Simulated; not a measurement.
# Band gap of H5PbCN2Cl3 (CH(NH2)2PbCl3) from density functionals to GW

Wanted: a ladder of band gaps for H5PbCN2Cl3 (CH(NH2)2PbCl3), from density functionals to G0W0.

Method: density functionals, hybrids and G0W0, plane waves, PAW.

The structure was built from a prototype and need not be the compound's stable phase.

### 1. Starting point

The cell holds 12 atoms: 1 C, 5 H, 2 N, 1 Pb and 3 Cl. Its edges and angles: a = 5.745 Å, b = 5.770 Å, c = 5.783 Å, α = 88.2°, β = 81.5°, γ = 89.0°.

The structure was relaxed with PBE-D3(BJ). The runs that relaxed it are not among those shown. Spin-orbit coupling is left out unless a step names it. The default PAW set here is soft_2. Its files were made with PBE.

### 2. PBE on the 4×4×4 mesh

Levels along a band path and on the mesh show where this functional puts the band edges.

This step: DFT, PBE, plane waves, PAW.

File input.yaml:

```yaml
crystal:
  lattice:
    - [5.7282835527, 0.048551154, 0.4288679693]
    - [0.048551154, 5.769545975, 0.0874697529]
    - [0.4288679693, 0.0874697529, 5.7663837902]
  atoms:
    - { symbol: C, position: [-0.0111951298, 0.9380888228, 0.0370054125] }
    - { symbol: H, position: [-0.0465182322, 0.7732140464, 0.1320864497] }
    - { symbol: "N", position: [0.86437709, -0.0072171863, 0.8702428206] }
    - { symbol: "N", position: [0.1534877824, 0.0667359739, 0.0986236692] }
    - { symbol: H, position: [0.7377910629, 0.8828217039, -0.1638765438] }
    - { symbol: H, position: [0.2455438668, 1.0112463104, 0.2293377254] }
    - { symbol: H, position: [0.8936249781, 0.141357539, 0.768622581] }
    - { symbol: H, position: [0.2014572969, 0.2238117111, 1.0209609389] }
    - { symbol: Pb, position: [0.492655442, 0.4931810684, 0.4893672165] }
    - { symbol: Cl, position: [0.4763544825, 0.5307706152, -0.0153264549] }
    - { symbol: Cl, position: [0.4909499362, -0.0122746919, 0.4916979883] }
    - { symbol: Cl, position: [0.0003310393, 0.4736284638, 0.5382993598] }
kpoints:
  mp_grid: { grid: [4, 4, 4] }
  band_path:
    path:
      - [[0.0, 0.0, 0.0], [0.5, 0.0, 0.0], [0.5, 0.5, 0.0], [0.0, 0.0, 0.0], [0.5, 0.5, 0.5], [0.5, 0.0, 0.0]]
      - [[0.5, 0.5, 0.0], [0.5, 0.5, 0.5]]
    npoints: 10
hamiltonian:
  xc: pbe
scf:
  occupations: { method: fermi_dirac, width: 0.02 }
  n_extra_bands: 8
output:
  eigenvalues: true
  write_density: true
  write_potential: true
  elf: true
  volumetric_format: npy
```

The run is started by

```bash
> dft run input.yaml --threads 3 --pin off --max-ram 92160MiB --backend cuda --events-out ev --progress --plain --runs-dir out --devices 1 --max-vram 13GiB  # rebuilt from the run's record
```

Numbers of over 12 decimals in the logs are rounded to 6 here.

What it wrote:

```text
scf.n_extra_bands = 8 over 27 filled bands (N_el = 54.0): the run solves 35 bands
GPUs: using 1 of 1 available (devices: 1).
Engine: dft, x86_64-unknown-linux-gnu
Pseudopotentials: kind: paw
Pseudopotential: C, paw, valence charge 4, recommended cutoff 420 eV (normal), C.paw
Pseudopotential: H, paw, valence charge 1, recommended cutoff 420 eV (normal), H.paw
Pseudopotential: N, paw, valence charge 5, recommended cutoff 420 eV (normal), N.paw
Pseudopotential: Pb, paw, valence charge 14, recommended cutoff 420 eV (normal), Pb.paw
Pseudopotential: Cl, paw, valence charge 7, recommended cutoff 420 eV (normal), Cl.paw
Functional definition: PBE
  parameter kappa = 0.804
  parameter beta = 0.066725
  exchange = pbe_x(kappa = kappa, mu = beta*pi^2/3)
  correlation = pbe_c(beta = beta)
device memory: the entry about to start is reckoned to put 3.3 GiB on a device that reports 58.8 GiB free (of which the cap on the GPU budget leaves the run 13.0 GiB)
GPU FFT provider: cuFFT
GPU libraries: cuBLAS 13.8.2, cuFFT 12.4.0, cuSOLVER 12.3.4
Crystal: 12 atoms, lattice volume = 189.462 Å³
Basis set: ecut = 420 eV, 3735 PW (Γ)
Bands: 35, of which v1, the nominal top of the filled ones, is band 27 counted from 1 (26 counted from 0)
Symmetry: 1 space group operations
Space group: P1 (ITA 1), of the structure as read, at distance tolerance 5.7e-5 Å
k-points: 36 of 64 (time reversal used)
Non-local potential: C, projectors of the file, l = 0: 2, l = 1: 2, l = 2: 1
Non-local potential: H, projectors of the file, l = 0: 2, l = 1: 1
Non-local potential: N, projectors of the file, l = 0: 2, l = 1: 2, l = 2: 1
Non-local potential: Pb, projectors of the file, l = 0: 2, l = 1: 2, l = 2: 2, l = 3: 2
Non-local potential: Cl, projectors of the file, l = 0: 2, l = 1: 2, l = 2: 2
PAW form: soft (Blöchl's): semilocal exchange-correlation on the pseudo side does not see the compensation charge
PAW one-centre angular grid: C, 110 points (default); XC on 64 Gauss nodes
PAW one-centre angular grid: H, 110 points (default); XC on 64 Gauss nodes
PAW one-centre angular grid: N, 110 points (default); XC on 64 Gauss nodes
PAW one-centre angular grid: Pb, 590 points (default); XC on 64 Gauss nodes
PAW one-centre angular grid: Cl, 110 points (default); XC on 64 Gauss nodes
Initial density: superposition of atomic densities (neutral atoms: chi_scale 0, normalization atom), corrected by the library's trained network
Initial wavefunctions: pseudopotential atomic-orbital guess
GPU buffer pool allocated for 64000 grid points (all kernels)
GPU transforms: local potential and band sums: pruned to the plane-wave sphere, on 40×40×40
Functional: x = pbe(κ = 0.804, μ = 0.219515), c = pbe(β = 0.066725)
SCF iter   1: F=—  HF=-16250.266331 eV  |F-HF|=—  |Δ(HF+E_count)|=         —  Δρ=3.50e-3  dr2=3.35e-2  ethr=1.77e-3  ⟨swp⟩=8.8  Hψ=6852  notcnv=0  defer=3
preconditioner: auto → Resta (q_TF=auto, 2.213 Å⁻¹)  ε∞=2.9  [insulator: Δε(μ)=2.442 eV  Ē_g=14.244 eV  σ=0.020 eV  W_gap=1.00  n_scr=32 (ndim 8)  ℏωp=19.8 eV  f_vac=0.088  D(μ)=0.00/eV (n_scr^D=0)  ε∞_Penn≈2.9]
SCF iter   2: F=—  HF=-16250.257037 eV  |F-HF|=—  |Δ(HF+E_count)|=   9.29e-3  Δρ=1.51e-3  dr2=6.64e-3  ethr=6.20e-5  ⟨swp⟩=2.3  Hψ=2279  notcnv=0  defer=121
SCF iter   3: F=—  HF=-16250.254841 eV  |F-HF|=—  |Δ(HF+E_count)|=   2.20e-3  Δρ=5.70e-4  dr2=1.04e-3  ethr=1.23e-5  ⟨swp⟩=2.1  Hψ=1919  notcnv=0  defer=121
SCF iter   4: F=—  HF=-16250.254682 eV  |F-HF|=—  |Δ(HF+E_count)|=   1.58e-4  Δρ=3.20e-4  dr2=2.11e-4  ethr=1.93e-6  ⟨swp⟩=2.0  Hψ=2143  notcnv=0  defer=121
SCF iter   5: F=—  HF=-16250.254664 eV  |F-HF|=—  |Δ(HF+E_count)|=   1.86e-5  Δρ=1.01e-4  dr2=1.74e-5  ethr=3.91e-7  ⟨swp⟩=2.0  Hψ=2060  notcnv=0  defer=121
SCF iter   6: F=—  HF=-16250.254603 eV  |F-HF|=—  |Δ(HF+E_count)|=   6.10e-5  Δρ=5.27e-5  dr2=5.04e-6  ethr=3.21e-8  ⟨swp⟩=2.0  Hψ=2103  notcnv=0  defer=121
SCF iter   7: F=—  HF=-16250.254602 eV  |F-HF|=—  |Δ(HF+E_count)|=   4.31e-7  Δρ=1.16e-5  dr2=1.95e-7  ethr=9.34e-9  ⟨swp⟩=2.0  Hψ=2069  notcnv=0  defer=121
SCF iter   8: F=-16250.254603 eV  HF=-16250.254603 eV  |F-HF|=1.63e-8  |Δ(HF+E_count)|=   3.69e-7  Δρ=2.01e-6  dr2=1.05e-8  ethr=1.85e-10  ⟨swp⟩=10.4  Hψ=4868  notcnv=0
SCF 1 converged in 8 iterations: F = -16250.254603 eV  dr2 = 1.05e-8
[...]
device memory: the entry about to start is reckoned to put 2.3 GiB on a device that reports 61.6 GiB free (of which the cap on the GPU budget leaves the run 13.0 GiB)
NSCF: frozen V_eff on 62 k-points
SCF converged after 8 iterations
Free energy (F): -16250.254603 eV
Harris-Foulkes:  -16250.254603 eV  (|F-HF|=1.63e-8)
Internal energy: -16250.254603 eV  (E = F + TS)
E sigma→0 (E₀):  -16250.254603 eV
Fermi energy:    3.530987 eV
--- Per-component energies (eV) ---
  E_band       = -344.255163
  E_kinetic    = 1192.225916
  E_local      = -3275.207906  (includes V_loc(G=0)·N_el)
  E_nonlocal   = 563.574051
  E_hartree    = 1154.999343
  E_xc         = -752.865615
  E_vxc        = -764.854986  (∫ρ·V_xc dr)
  E_paw        = -12738.591685  (= ΣΔE_a)
  E_vpaw       = -369.985270  (= ΣTr[D̂ρ^β])
  E_aug_tail   = -0.005826  (compensation charges beyond the density's cutoff)
  E_ewald      = -2394.382880
  E_smearing   = -0.000000  (= −TS)
  E_closure    = -0.000000  (closes the sum)
  Σ components = -16250.254603   (vs F -16250.254603, Δ=0.00e0)
--- Band table (eV; the first three rows and the last of 36) ---
  k-point 0: bands = [... 23 lower, 0.5662, 0.5939, 0.6673, 0.9375, 6.0559, 7.2317, 7.7805, 8.3374, ... 4 higher]
  k-point 1: bands = [... 23 lower, 0.5394, 0.6287, 0.7767, 0.8999, 6.1082, 6.7340, 7.7015, 8.0266, ... 4 higher]
  k-point 2: bands = [... 23 lower, 0.5585, 0.5923, 0.9333, 1.1269, 5.5815, 6.1574, 7.7839, 7.9130, ... 4 higher]
  k-point 35: bands = [... 23 lower, 0.7413, 0.9106, 1.0238, 2.3286, 4.7334, 4.9050, 4.9970, 6.1309, ... 4 higher]
```

Elapsed: 15 s, on 1 × NVIDIA H100 80GB HBM3 (shared by 6 runs) with 3 threads of AMD EPYC 7R13 (Zen 3), shared host; peak memory 1 GiB; 17 s of CPU time.

This step gave:

```
filled bands         : 27
gap                  : 2.405 eV
valence top at       : R
conduction bottom at : R
least direct gap     : 2.405 eV
```

Over mesh and path the gap is 2.405 eV, direct, at k = (0.500, 0.500, 0.500).

### 3. PBE+SOC on the 4×4×4 mesh

This run has two-component orbitals with spin-orbit coupling.

This step: DFT, PBE with spin-orbit coupling, plane waves, PAW.

Changes to input.yaml since step 2:

```diff
@@ -21,6 +21,4 @@
   band_path:
-    path:
-      - [[0.0, 0.0, 0.0], [0.5, 0.0, 0.0], [0.5, 0.5, 0.0], [0.0, 0.0, 0.0], [0.5, 0.5, 0.5], [0.5, 0.0, 0.0]]
-      - [[0.5, 0.5, 0.0], [0.5, 0.5, 0.5]]
-    npoints: 10
+    path: [[0.0, 0.0, 0.0], [0.5, 0.0, 0.0], [0.5, 0.5, 0.0], [0.5, 0.5, 0.5]]
+    npoints: 1
 hamiltonian:
@@ -28,9 +26,8 @@
 scf:
-  occupations: { method: fermi_dirac, width: 0.02 }
-  n_extra_bands: 8
+  occupations: { method: fixed }
+  n_extra_bands: 16
+magnetization:
+  noncollinear: true
+  spin_orbit: true
 output:
   eigenvalues: true
-  write_density: true
-  write_potential: true
-  elf: true
-  volumetric_format: npy
```

What it wrote:

```text
[...]
GPUs: using 1 of 1 available (devices: 1).
[...]
non-collinear run that drives no moment, with spin-orbit: no starting moment large enough to seed its density (crystal.atoms[].spin), no starting occupations that ask for one, no magnetisation constraint and no magnetic field, so the semilocal B_xc is pinned to zero
[...]
GPU FFT provider: cuFFT
GPU libraries: cuBLAS 13.8.2, cuFFT 12.4.0, cuSOLVER 12.3.4
Crystal: 12 atoms, lattice volume = 189.462 Å³
Basis set: ecut = 420 eV, 3735 PW (Γ)
Bands: 70, of which v1, the nominal top of the filled ones, is band 54 counted from 1 (53 counted from 0)
Symmetry: 1 space group operations + 1 with time reversal
[...]
k-points: 36 of 64 (time reversal used)
Projection manifold: j_resolved (fully-relativistic pseudo-atomic orbitals)
[...]
GPU buffer pool allocated for 64000 grid points (all kernels)
[...]
site 7: m = (+0.0000, +0.0000, +0.0000) μB, |m| = 0.0000 μB  (R = 0.42 Å)
  site 8: m = (+0.0000, +0.0000, +0.0000) μB, |m| = 0.0000 μB  (R = 1.16 Å)
  site 9: m = (+0.0000, +0.0000, +0.0000) μB, |m| = 0.0000 μB  (R = 0.98 Å)
  site 10: m = (+0.0000, +0.0000, +0.0000) μB, |m| = 0.0000 μB  (R = 0.92 Å)
  site 11: m = (+0.0000, +0.0000, +0.0000) μB, |m| = 0.0000 μB  (R = 0.96 Å)
Free energy (F): -16288.690164 eV
[...]
Internal energy: -16288.690164 eV  (E = F + TS)
E sigma→0 (E₀):  -16288.690164 eV
Fermi energy:    2.331457 eV
[...]
--- Band table (eV; the first three rows and the last of 36) ---
  k-point 0: bands = [... 50 lower, 0.6544, 0.6544, 0.9196, 0.9196, 6.0421, 6.0421, 6.8461, 6.8461, ... 12 higher]
  k-point 1: bands = [... 50 lower, 0.7526, 0.7709, 0.8770, 0.8932, 6.0531, 6.0918, 6.1230, 6.3179, ... 12 higher]
  k-point 2: bands = [... 50 lower, 0.9156, 0.9156, 1.1311, 1.1311, 5.1943, 5.1943, 6.1429, 6.1429, ... 12 higher]
  k-point 35: bands = [... 50 lower, 1.0017, 1.0017, 2.3315, 2.3315, 3.6760, 3.6760, 5.2423, 5.2423, ... 12 higher]
[key lines of the parts left out:]
SCF converged after 10 iterations
Magnetization: |M| = 0.0000 μB,  M = (+0.0000, +0.0000, +0.0000) μB
```

The job ended after 10 s (1 × NVIDIA H100 80GB HBM3 (shared by 6 runs) with 3 threads; peak memory 1 GiB; 9.3 s of CPU time).

Numbers from this step:

```yaml
gap: 1.345 eV
valence_top_at: R
conduction_bottom_at: R
least_direct_gap: 1.345 eV
```

Over mesh and listed points the gap is 1.345 eV, direct, at k = (0.500, 0.500, 0.500). PBE+SOC against PBE: 1.345 − 2.405 = −1.060 eV, with the same mesh, set of files (read in its fully relativistic form for the spin-orbit run) and cutoff, and both edges at the same k points. The spin-orbit run sees mesh and listed points alone, so its gap is an upper bound: the coupling can move an edge off these points, the more so as this crystal has no centre of inversion, and the change over the zone, its sign included where it is small, is not known.

### 4. HSE06 on the 4×4×4 mesh

HSE06 mixes in a quarter of exact exchange at short range.

This step: DFT, HSE06, plane waves, PAW.

Changes to input.yaml since step 3:

```diff
@@ -24,9 +24,6 @@
 hamiltonian:
-  xc: pbe
+  xc: hse06
 scf:
   occupations: { method: fixed }
-  n_extra_bands: 16
-magnetization:
-  noncollinear: true
-  spin_orbit: true
+  n_extra_bands: 8
 output:
```

What it wrote:

```text
[...]
GPUs: using 1 of 1 available (devices: 1).
[...]
davidson cushion auto → on  (no smearing: the cushion is to keep the highest requested band from converging to the state above it; pin scf.eigensolver.cushion to override)
[...]
GPU FFT provider: cuFFT
GPU libraries: cuBLAS 13.8.2, cuFFT 12.4.0, cuSOLVER 12.3.4
Crystal: 12 atoms, lattice volume = 189.462 Å³
Basis set: ecut = 420 eV, 3735 PW (Γ)
[...]
Fermi energy:    1.844203 eV
[...]
--- Band table (eV; the first three rows and the last of 36) ---
  k-point 0: bands = [... 23 lower, -0.4153, -0.3745, -0.3184, -0.0199, 6.6567, 7.6214, 8.2449, 8.8548, ... 4 higher]
  k-point 1: bands = [... 23 lower, -0.4314, -0.3541, -0.1660, -0.0348, 6.7241, 7.1120, 8.1268, 8.4949, ... 4 higher]
  k-point 2: bands = [... 23 lower, -0.4321, -0.3891, -0.0193, 0.4002, 5.8787, 6.7927, 8.2280, 8.3777, ... 4 higher]
  k-point 35: bands = [... 23 lower, -0.2183, -0.0612, 0.0640, 1.8442, 4.9878, 5.1699, 5.2629, 6.7658, ... 4 higher]
[key lines of the parts left out:]
Free energy (F): -16255.834683 eV
```

It took 64 s on 1 × NVIDIA H100 80GB HBM3 (shared by 6 runs) with 3 threads; peak memory 1.8 GiB.

This step gave:

| Quantity | Value |
| --- | --- |
| gap | 3.144 eV |
| valence top at | R |
| conduction bottom at | R |
| least direct gap | 3.144 eV |
| exact-exchange fraction | 0.25 |

Over mesh and listed points the gap is 3.144 eV, direct, at k = (0.500, 0.500, 0.500). HSE06 against PBE: 3.144 − 2.405 = +0.739 eV, with the same mesh, files and cutoff, and both edges at the same k points.

### 5. G0W0@PBE, 4×4×4 mesh, 790 empty bands, screening to 150 eV

G0W0 replaces the xc potential by a self-energy built once from the orbitals of the start. Levels are corrected in the window of bands that the input names, at points of the mesh.

This step: G0W0 on PBE, plane waves, PAW.

Changes to input.yaml since step 4:

```diff
@@ -20,11 +20,11 @@
   mp_grid: { grid: [4, 4, 4] }
-  band_path:
-    path: [[0.0, 0.0, 0.0], [0.5, 0.0, 0.0], [0.5, 0.5, 0.0], [0.5, 0.5, 0.5]]
-    npoints: 1
 hamiltonian:
-  xc: hse06
+  xc: pbe
 scf:
   occupations: { method: fixed }
-  n_extra_bands: 8
-output:
-  eigenvalues: true
+gw:
+  n_empty_bands: 790
+  ecut_chi: 150.0
+  qp_bands: [v4, c4]
+  qp_kpoints: band_edges
+  screening: { model: contour_deformation }
```

What it wrote:

```text
GPUs: using 1 of 1 available (devices: 1).
[...]
GPU FFT provider: cuFFT
GPU libraries: cuBLAS 13.8.2, cuFFT 12.4.0, cuSOLVER 12.3.4
Crystal: 12 atoms, lattice volume = 189.462 Å³
Basis set: ecut = 420 eV, 3735 PW (Γ)
Bands: 39, of which v1, the nominal top of the filled ones, is band 27 counted from 1 (26 counted from 0)
[... 1 set-up line as in the run before ...]
[...]
k-points: 36 of 64 (time reversal used)
[...]
0    31      8.3374    -9.5565    -4.3804   -14.5479  0.7409     8.9623     8.9483  root
[...]
35    28      4.7334    -7.7938    -3.3534   -11.5822  0.8062     5.1710     5.1683  root
    35    29      4.9050    -7.9305    -3.3780   -11.7362  0.8064     5.3354     5.3328  root
    35    30      4.9970    -8.2218    -3.3961   -12.0656  0.8062     5.4475     5.4447  root
    35    31      6.1309    -9.0649    -4.1713   -14.7437  0.7841     7.6799     7.6384  root
[key lines of the parts left out:]
SCF converged after 8 iterations
Free energy (F): -16250.254603 eV
Fermi energy:    2.328607 eV
```

Wall time 3.2 min (1 × NVIDIA H100 80GB HBM3 (shared by 6 runs) with 3 threads); peak memory 7.2 GiB.

This step gave:

```
bands summed                                    : 817
RPA ε∞ on this mesh (eigenvalues)               : 3.456, 3.912, 4.190
plane waves in the screening matrix             : 791
G0W0 gap over the corrected points              : 3.774 eV
k of the valence top                            : -0.5, -0.5, -0.5
k of the conduction bottom                      : -0.5, -0.5, -0.5
starting gap on the mesh                        : 2.405 eV
Z at the valence top                            : 0.7756
Z at the conduction bottom                      : 0.8062
least direct G0W0 gap over the corrected points : 3.774 eV
```

Over 23 of 36 irreducible mesh points the G0W0 gap is 3.774 eV, direct, at k = (-0.500, -0.500, -0.500). The PBE gap of this run on the mesh is 2.405 eV. The two states that bound the G0W0 gap lie that far apart at the start, so the correction of the gap is 3.774 − 2.405 = +1.369 eV.

### 6. The ladder

Each gap is the least one over the points named; times are wall times on shared hosts, not benchmarks. A G0W0 time includes the run's own self-consistent start. Runs with listed points see these and the mesh alone, so an edge that moves elsewhere is missed. Symmetry makes (0.500, 0.500, 0.500) and (-0.500, -0.500, -0.500) one point.

| level | mesh | files, cutoff | bands summed, screening | points | gap (eV) | valence top | conduction bottom | least direct gap (eV) | time |
| --- | --- | --- | --- | --- | --- | --- | --- | --- | --- |
| PBE | 4×4×4 | soft_2 PAW, 420 eV | - | mesh and path | 2.405 | (0.500, 0.500, 0.500) | (0.500, 0.500, 0.500) | 2.405 | 15 s |
| PBE+SOC | 4×4×4 | soft_2 PAW, 420 eV | - | mesh and listed points | 1.345 | (0.500, 0.500, 0.500) | (0.500, 0.500, 0.500) | 1.345 | 10 s |
| HSE06 | 4×4×4 | soft_2 PAW, 420 eV | - | mesh and listed points | 3.144 | (0.500, 0.500, 0.500) | (0.500, 0.500, 0.500) | 3.144 | 64 s |
| G0W0@PBE | 4×4×4 | soft_2 PAW, 420 eV | 817, 150 eV | 23 of 36 irreducible mesh points | 3.774 | (-0.500, -0.500, -0.500) | (-0.500, -0.500, -0.500) | 3.774 | 3.2 min |

### 7. Outcome

| Item | Value |
| --- | --- |
| PBE, over mesh and path | 2.405 eV |
| PBE+SOC, over mesh and listed points | 1.345 eV |
| HSE06, over mesh and listed points | 3.144 eV |
| G0W0@PBE, over 23 of 36 irreducible mesh points | 3.774 eV |
| known limits | finite bands, screening cutoff and k mesh; no spin-orbit coupling in G0W0 |

In words: The rows run from 1.345 eV (PBE+SOC) to 3.774 eV (G0W0@PBE). They differ in the points over which the gap was sought as well as in level, so only pairs that share these are like for like. PBE+SOC against PBE: 1.345 − 2.405 = −1.060 eV, with the same mesh, set of files (read in its fully relativistic form for the spin-orbit run) and cutoff, and both edges at the same k points. The spin-orbit run sees mesh and listed points alone, so its gap is an upper bound: the coupling can move an edge off these points, the more so as this crystal has no centre of inversion, and the change over the zone, its sign included where it is small, is not known. HSE06 against PBE: 3.144 − 2.405 = +0.739 eV, with the same mesh, files and cutoff, and both edges at the same k points. G0W0@PBE moves the gap of its own start on the mesh by 3.774 − 2.405 = +1.369 eV, between the same two levels. Both edges that PBE shows over mesh and path lie at k points where levels were corrected. Levels at other points were not corrected, so a lower G0W0 gap elsewhere in the zone is not ruled out. What spin-orbit coupling does to the G0W0 levels was not computed, so no sum with the G0W0 gap is formed. For G0W0@PBE: no second run with other bands and screening cutoff is shown, so the distance to the basis limit is not known. The G0W0 runs are scalar-relativistic. No pair of G0W0 runs that differ in the mesh alone is shown (4×4×4 is a supercell whose nearest images lie 23 Å apart), so the error from the mesh is not known here. G0W0 is shown with one set of atomic data (soft_2 PAW), so the error from the files is not known here.

[Paths, hosts, dates, memory and timing lines, banners, echoed tables and standing remarks are left out of the program output.]

[Logs are printed without paths, hosts, clocks, repeated set-up lines and the standing remarks that a program may print on its own settings, such as how far it seeks lower states.]

[Runs of the session that timed out or met a known fault of the program may be left out.]

[Cells called generated may have been cut or substituted from an entry of the Crystallography Open Database or the Materials Project.]

[Hosts, paths, dates, database ids (printed as entryN), source tags and the programs' standing remarks are cut or masked in the printed files.]

[Where an RPA ε∞ is given, it is that of the G0W0 mesh and is not shown converged in it. Names of k-points follow the symmetry that the program found, which can be lower than the space group named. Band edges on a path are those of the sampled points; other points can move an edge, and change direct to indirect where valleys lie close.]

[Hybrid gaps are those of their k-mesh and are not shown converged in it.]
